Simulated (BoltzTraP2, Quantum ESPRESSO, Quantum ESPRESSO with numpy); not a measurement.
# Band extrema and thermoelectric coefficients of HfO2 (invented, started as CdI2), part 2 of 2

Aim: where do the bands of HfO2 (invented, started as CdI2) have their extrema, how heavy are electrons and holes, and what Seebeck coefficient follows?

Quantum ESPRESSO 7.5; DFT PBEsol, scalar-relativistic, plane waves, PseudoDojo norm-conserving pseudopotentials.

So far. Step 6 (Bands along a path): The path shows an indirect gap of 4.83 eV (valence top between K and Γ, conduction bottom at M). The least direct gap is 5.11 eV. Step 9 (Effective masses): The refined gap is 4.817 eV, 68 meV under the value on the ground-state mesh, which misses an extremum. Spin–orbit coupling is left out, and with these heavy atoms it can move the edges and change the masses.

### Step 10. Transport from the interpolated bands

The bands are interpolated by star functions and summed on a fine mesh. With rigid bands and one relaxation time τ, the Seebeck coefficient is free of τ and the conductivities scale with it.

This step: DFT PBEsol, scalar-relativistic, plane waves, PseudoDojo norm-conserving pseudopotentials (Quantum ESPRESSO with numpy post-processing).

Numbers from this step:

```
hole density-of-states mass at 300 K     : 10.2 m_e, all valleys
electron density-of-states mass at 300 K : 4.97 m_e, all valleys; rough where light
gap used                                 : 4.817 eV
```

Rigid bands, constant relaxation time; rows that the mesh does not resolve are left out; y agrees with x. Transport, by row, the first 40 of 48 rows:

```tsv
T (K)	doping (cm^-3, + holes)	mu - E_VBM (eV)	S x (uV/K)	S z (uV/K)	sigma/tau x (1/(Ω m s))	sigma/tau z (1/(Ω m s))	kappa_e/tau x (W/(m K s))	kappa_e/tau z (W/(m K s))	S² sigma/tau x (W/(m K² s))	S² sigma/tau z (W/(m K² s))	R_H, B along z (cm³/C)	Lorenz number (1e-8 V²/K²)	conductivity mass (m_e)	minority/majority carriers	mean S with tau ~ 1/DOS (uV/K)
300	-1.00e21	4.875	-151	-153.8	1.71e19	7.53e18	1.16e14	4.91e13	3.91e11	1.78e11	-0.00397	2.24	2.02	1.00e-82	-87.8
300	-3.00e20	4.827	-231.6	-235.4	5.28e18	2.28e18	3.45e13	1.48e13	2.83e11	1.26e11	-0.0147	2.17	1.97	2.20e-81	-164.3
300	-1.00e20	4.793	-318.2	-322	1.78e18	7.63e17	1.14e13	4.91e12	1.80e11	7.92e10	-0.0454	2.13	1.96	2.50e-80	-249.9
300	-3.00e19	4.76	-419	-422.7	5.36e17	2.30e17	3.40e12	1.47e12	9.41e10	4.10e10	-0.153	2.12	1.95	3.00e-79	-350.2
300	-1.00e19	4.731	-512.8	-516.5	1.79e17	7.66e16	1.13e12	4.89e11	4.70e10	2.04e10	-0.46	2.11	1.95	2.70e-78	-443.9
300	-3.00e18	4.7	-616.3	-620	5.36e16	2.30e16	3.39e11	1.47e11	2.04e10	8.83e9	-1.54	2.11	1.95	3.10e-77	-547.3
300	-1.00e18	4.671	-710.9	-714.6	1.79e16	7.66e15	1.13e11	4.89e10	9.04e9	3.91e9	-4.61	2.11	1.95	2.80e-76	-641.9
300	-1.00e17	4.612	-909.2	-912.9	1.79e15	7.66e14	1.13e10	4.89e9	1.48e9	6.38e8	-46.1	2.11	1.95	2.80e-74	-840.2
300	1.00e17	0.2329	996.9	989.5	1.40e15	5.25e14	7.50e9	2.49e9	1.39e9	5.14e8	43.8	1.76	2.55	2.80e-74	936.6
300	1.00e18	0.1734	798.5	791.1	1.40e16	5.25e15	7.50e10	2.49e10	8.90e9	3.29e9	4.38	1.76	2.55	2.80e-76	738.2
300	3.00e18	0.1449	703.9	696.4	4.19e16	1.58e16	2.25e11	7.47e10	2.08e10	7.64e9	1.46	1.76	2.55	3.10e-77	643.6
300	1.00e19	0.1137	600.2	592.8	1.40e17	5.25e16	7.50e11	2.49e11	5.03e10	1.84e10	0.437	1.76	2.55	2.70e-78	540
300	3.00e19	0.0851	505.8	498.3	4.19e17	1.57e17	2.25e12	7.46e11	1.07e11	3.91e10	0.146	1.76	2.55	3.00e-79	445.8
300	1.00e20	0.0533	402.9	395.3	1.39e18	5.23e17	7.49e12	2.48e12	2.26e11	8.17e10	0.0434	1.76	2.56	2.70e-80	343.8
300	3.00e20	0.023	310.6	302.5	4.15e18	1.56e18	2.24e13	7.40e12	4.01e11	1.43e11	0.0142	1.76	2.57	2.70e-81	253.8
300	1.00e21	-0.0145	214.2	204.5	1.36e19	5.06e18	7.38e13	2.42e13	6.24e11	2.11e11	0.00402	1.78	2.62	1.90e-82	165.2
600	-1.00e21	4.833	-242	-231.4	1.62e19	6.88e18	1.90e14	6.64e13	9.47e11	3.68e11	-0.00267	1.9	2.16	6.40e-41	-169.3
600	-3.00e20	4.761	-338.1	-329.5	4.92e18	2.10e18	5.80e13	2.06e13	5.62e11	2.28e11	-0.01	1.91	2.12	8.60e-40	-260.9
600	-1.00e20	4.701	-430.2	-422.2	1.65e18	7.04e17	1.94e13	6.92e12	3.05e11	1.26e11	-0.031	1.91	2.11	8.20e-39	-351.8
600	-3.00e19	4.638	-533.1	-525.3	4.95e17	2.12e17	5.85e12	2.08e12	1.41e11	5.84e10	-0.105	1.91	2.11	9.30e-38	-454.2
600	-1.00e19	4.58	-627.5	-619.8	1.65e17	7.06e16	1.95e12	6.95e11	6.50e10	2.71e10	-0.315	1.91	2.11	8.40e-37	-548.4
600	-3.00e18	4.518	-731.2	-723.4	4.96e16	2.12e16	5.85e11	2.09e11	2.65e10	1.11e10	-1.05	1.91	2.11	9.30e-36	-652
600	-1.00e18	4.461	-825.8	-818.1	1.65e16	7.06e15	1.95e11	6.96e10	1.13e10	4.72e9	-3.15	1.91	2.11	8.40e-35	-746.7
600	-1.00e17	4.342	-1024	-1016	1.65e15	7.06e14	1.95e10	6.96e9	1.73e9	7.29e8	-31.6	1.91	2.11	8.40e-33	-945.1
600	1.00e17	0.5235	1072	1058	1.26e15	4.30e14	1.01e10	3.10e9	1.45e9	4.81e8	33.3	1.32	2.87	8.40e-33	1044
600	1.00e18	0.4045	873.8	859.2	1.26e16	4.30e15	1.01e11	3.10e10	9.60e9	3.17e9	3.33	1.32	2.87	8.40e-35	845.5
600	3.00e18	0.3477	779.1	764.6	3.77e16	1.29e16	3.03e11	9.30e10	2.29e10	7.53e9	1.11	1.32	2.87	9.30e-36	750.8
600	1.00e19	0.2854	675.4	660.8	1.26e17	4.29e16	1.01e12	3.10e11	5.74e10	1.88e10	0.333	1.32	2.87	8.40e-37	647.1
600	3.00e19	0.2284	580.8	566.2	3.77e17	1.29e17	3.03e12	9.30e11	1.27e11	4.13e10	0.111	1.32	2.87	9.30e-38	552.6
600	1.00e20	0.1657	477.1	462.5	1.26e18	4.28e17	1.01e13	3.10e12	2.86e11	9.16e10	0.0331	1.32	2.88	8.30e-39	449.4
600	3.00e20	0.1075	382.8	368.1	3.76e18	1.28e18	3.02e13	9.29e12	5.50e11	1.73e11	0.0109	1.32	2.89	9.00e-40	356.3
600	1.00e21	0.0406	280.1	265.1	1.24e19	4.17e18	1.01e14	3.09e13	9.73e11	2.93e11	0.00316	1.33	2.92	7.40e-41	257.5
900	-1.00e21	4.771	-290.5	-268.7	1.51e19	5.97e18	2.14e14	6.28e13	1.28e12	4.31e11	-0.00144	1.51	2.33	8.50e-27	-228.9
900	-3.00e20	4.671	-391.4	-370.8	4.58e18	1.83e18	6.54e13	1.93e13	7.02e11	2.51e11	-0.0056	1.52	2.31	1.00e-25	-325.6
900	-1.00e20	4.584	-485.1	-464.9	1.53e18	6.13e17	2.19e13	6.49e12	3.61e11	1.32e11	-0.0175	1.52	2.3	9.60e-25	-418.2
900	-3.00e19	4.489	-588.6	-568.5	4.60e17	1.84e17	6.58e12	1.95e12	1.60e11	5.95e10	-0.0593	1.52	2.29	1.10e-23	-521.2
900	-1.00e19	4.404	-683.1	-663.1	1.54e17	6.14e16	2.20e12	6.52e11	7.17e10	2.70e10	-0.178	1.52	2.29	9.70e-23	-615.7
900	-3.00e18	4.311	-786.8	-766.8	4.61e16	1.84e16	6.59e11	1.96e11	2.85e10	1.08e10	-0.596	1.52	2.29	1.10e-21	-719.4
900	-1.00e18	4.225	-881.5	-861.5	1.54e16	6.14e15	2.20e11	6.52e10	1.19e10	4.56e9	-1.79	1.52	2.29	9.70e-21	-814
900	-1.00e17	4.047	-1080	-1060	1.54e15	6.15e14	2.20e10	6.52e9	1.79e9	6.90e8	-17.9	1.52	2.29	9.70e-19	-1012
```

Mean of the diagonal. Seebeck coefficient against p-type doping:

```tsv
p-type doping (cm^-3)	300 K (μV/K)	600 K (μV/K)	900 K (μV/K)
1.0e17	994	1067	1098
1.0e18	796	869	899
3.0e18	701	774	804
1.0e19	598	671	701
3.0e19	503	576	606
1.0e20	400	472	502
3.0e20	308	378	408
1.0e21	211	275	304
```

The density of states has structure finer than the step of the table below, so its rows give means over 0.2 eV, whole bins alone (the curve runs from -1.5 to 6.3 eV). Peaks (eV: height): -1.46: 7.67, -0.10: 4.25, 5.22: 5.63, 6.26: 4.73.

The density of states by energy, zero at the valence-band maximum; means over each step:

```tsv
energy (eV)	density of states (states/eV/cell)
-1.4	6.19
-1.2	5.43
-1.0	2.71
-0.8	1.12
-0.6	2.41
-0.4	3.55
-0.2	3.76
0.0	1.27
0.2	0
0.4	0
0.6	0
0.8	0
1.0	0
1.2	0
1.4	0
1.6	0
1.8	0
2.0	0
2.2	0
2.4	0
2.6	0
2.8	0
3.0	0
3.2	0
3.4	0
3.6	0
3.8	0
4.0	0
4.2	0
4.4	0
4.6	0
4.8	0.297
5.0	2.77
5.2	4.27
5.4	2.46
5.6	1.28
5.8	1.19
6.0	2.34
6.2	4.34
```

Settings: bands on 18×18×10 points, 1861 star functions (5 a point), sums on 96×96×55; no shift of the gap.

The thermal density-of-states mass of electrons, 5.0 mₑ, agrees with 4.5 mₑ from the curvature and the valley count.

### Step 11. The same bands in BoltzTraP2

BoltzTraP2 reads the same dense bands, as an independent check.

This step: DFT PBEsol, scalar-relativistic, plane waves, PseudoDojo norm-conserving pseudopotentials; rigid bands, constant relaxation time (BoltzTraP2 26.3.1).

On the command line:

```
btp2 -vv -n 4 interpolate -m 8 -e -0.2 -E 0.2 x.save
btp2 -vv -n 4 integrate interpolation.bt2 300:1000:300
```

Elapsed: 4.4 s, on 4 threads of Arm Neoverse V2, shared host; peak memory 0.39 GiB.

Resolved: 1.6 or more steps of the interpolation mesh to the thermal or Fermi wavevector, and some 400 points in the thermal shell; interpolated between the rows of .condtens and .halltens to the stated doping; y agrees with x. Transport, by row:

```tsv
T (K)	doping (cm^-3, + holes)	mu - E_VBM (eV)	S x (uV/K)	S z (uV/K)	sigma/tau x (1/(Ω m s))	sigma/tau z (1/(Ω m s))	kappa_e/tau x (W/(m K s))	kappa_e/tau z (W/(m K s))	R_H xyz, B along z (cm³/C)	resolved by the mesh
300	-1.00e21	4.875	-152.1	-154.2	1.71e19	7.56e18	1.16e14	4.92e13	-0.00397	yes
300	-3.00e20	4.827	-231.7	-235.6	5.27e18	2.28e18	3.47e13	1.49e13	-0.0147	yes
300	-1.00e20	4.793	-318.1	-322.3	1.78e18	7.65e17	1.14e13	4.92e12	-0.0454	yes
300	-3.00e19	4.76	-418.9	-423.1	5.35e17	2.30e17	3.41e12	1.47e12	-0.153	yes
300	-1.00e19	4.731	-512.7	-516.9	1.79e17	7.66e16	1.13e12	4.88e11	-0.46	yes
300	-1.00e18	4.671	-710.6	-714.8	1.79e16	7.67e15	1.12e11	4.86e10	-4.61	yes
300	1.00e18	0.1735	797.1	789.9	1.40e16	5.26e15	7.53e10	2.50e10	4.37	yes
300	1.00e19	0.1139	598.9	591.7	1.40e17	5.26e16	7.57e11	2.51e11	0.436	yes
300	3.00e19	0.0853	504.6	497.2	4.19e17	1.58e17	2.27e12	7.54e11	0.145	yes
300	1.00e20	0.0534	401.8	394.3	1.40e18	5.24e17	7.56e12	2.51e12	0.0433	yes
300	3.00e20	0.0231	309.7	301.7	4.16e18	1.56e18	2.26e13	7.46e12	0.0142	yes
300	1.00e21	-0.0146	213.6	203.9	1.36e19	5.06e18	7.43e13	2.43e13	0.00402	yes
600	-1.00e21	4.833	-242.2	-231.3	1.62e19	6.89e18	1.89e14	6.63e13	-0.00266	yes
600	-3.00e20	4.761	-338.3	-329.4	4.92e18	2.10e18	5.79e13	2.05e13	-0.01	yes
600	-1.00e20	4.701	-430.4	-422.2	1.65e18	7.05e17	1.94e13	6.92e12	-0.031	yes
600	-3.00e19	4.638	-533.3	-525.2	4.95e17	2.12e17	5.83e12	2.08e12	-0.105	yes
600	-1.00e19	4.58	-627.7	-619.7	1.65e17	7.07e16	1.94e12	6.95e11	-0.315	yes
600	-1.00e18	4.461	-825.8	-818	1.65e16	7.07e15	1.93e11	6.94e10	-3.15	yes
600	1.00e18	0.4045	873.5	859	1.26e16	4.30e15	1.01e11	3.10e10	3.34	yes
600	1.00e19	0.2853	675.2	660.6	1.26e17	4.30e16	1.01e12	3.11e11	0.334	yes
600	3.00e19	0.2284	580.5	566	3.77e17	1.29e17	3.04e12	9.34e11	0.111	yes
600	1.00e20	0.1657	476.9	462.3	1.26e18	4.28e17	1.01e13	3.11e12	0.0332	yes
600	3.00e20	0.1075	382.6	367.9	3.76e18	1.28e18	3.04e13	9.33e12	0.011	yes
600	1.00e21	0.0405	279.9	265	1.24e19	4.17e18	1.01e14	3.10e13	0.00317	yes
900	-1.00e21	4.771	-290.5	-268.6	1.51e19	5.98e18	2.14e14	6.28e13	-0.00144	yes
900	-3.00e20	4.671	-391.4	-370.7	4.58e18	1.83e18	6.52e13	1.93e13	-0.0056	yes
900	-1.00e20	4.584	-485.1	-464.8	1.53e18	6.13e17	2.19e13	6.50e12	-0.0175	yes
900	-3.00e19	4.489	-588.6	-568.4	4.60e17	1.84e17	6.57e12	1.95e12	-0.0592	yes
900	-1.00e19	4.404	-683.1	-663	1.54e17	6.15e16	2.19e12	6.52e11	-0.178	yes
900	-1.00e18	4.225	-881.4	-861.3	1.54e16	6.15e15	2.18e11	6.51e10	-1.79	yes
900	1.00e18	0.6516	903.5	890.1	1.15e16	3.67e15	1.12e11	3.34e10	2.84	yes
900	1.00e19	0.473	705.2	691.7	1.15e17	3.67e16	1.13e12	3.35e11	0.284	yes
900	3.00e19	0.3876	610.5	597.1	3.45e17	1.10e17	3.38e12	1.01e12	0.0947	yes
900	1.00e20	0.2938	506.8	493.3	1.15e18	3.66e17	1.13e13	3.35e12	0.0283	yes
900	3.00e20	0.2073	412.1	398.7	3.44e18	1.09e18	3.39e13	1.01e13	0.00938	yes
900	1.00e21	0.1096	308.2	294.9	1.14e19	3.58e18	1.13e14	3.35e13	0.00274	yes
```

Where its mesh resolves the carriers it lies within 2 µV/K of the own sums, in the mean over directions.

### Step 12. Summary of results

| Item | Value |
| --- | --- |
| gap | 4.817 eV, indirect |
| valence-band maximum | Γ–K at 0.43 |
| conduction-band minimum | M |
| electron masses (mₑ) | 1.06, 1.86, 5.23 |
| electron valleys | 3 |
| hole masses (mₑ) | 1.4, 2.34, 5.3 |
| hole valleys | 6 |
| Seebeck coefficient at 300 K, n-type 1e19 cm⁻³ (x, y, z) | -513, -513, -516 µV/K |
| Seebeck coefficient at 300 K, p-type 1e19 cm⁻³ (x, y, z) | 600, 600, 593 µV/K |

In words: HfO2 (invented, started as CdI2) has an indirect gap of 4.82 eV at this level, from Γ–K at 0.43 to M, with conductivity masses of 1.8 mₑ (from the curvature) for electrons and 2.2 mₑ for holes. The conduction valley is strongly anisotropic: its heaviest mass is 4.9 times its lightest. A second conduction valley lies only 0.064 eV higher, within a few kT at 300 K, so it holds a share of the electrons that grows with its mass, and the mass of the lowest valley alone does not describe them. At 1e20 cm⁻³ and 300 K the power factor over τ is larger for holes, by a factor of 1.2; equal relaxation times are assumed, which favours heavy bands. BoltzTraP2 and the finer own interpolation differ by 0 µV/K in the median over 36 shared points, 1 at most. Between 1e17 and 1e18 cm⁻³ the Seebeck coefficient of holes falls by 198 µV/K, the (k/e) ln 10 = 198 µV/K a decade of a non-degenerate gas. The order of the valleys is fragile: by their volume potentials in PBEsol the K valley drops below the M valley at a volume change of about +1.2 %. Semilocal functionals usually give gaps that are too small, and light masses that are too light along with them. Spin–orbit coupling is left out, which can shift and split bands of the heavier elements. The structure was built on a prototype and is not known to exist; its stability against other structures was not tested.

[Launcher and loader lines and one remark on files are left out of these logs.]

[Logs are printed without paths, hosts, clocks, repeated set-up lines and the standing remarks that a program may print on its own settings, such as how far it seeks lower states.]

[Hosts, paths, dates, database ids (printed as entryN), source tags and the programs' standing remarks are cut or masked in the printed files.]
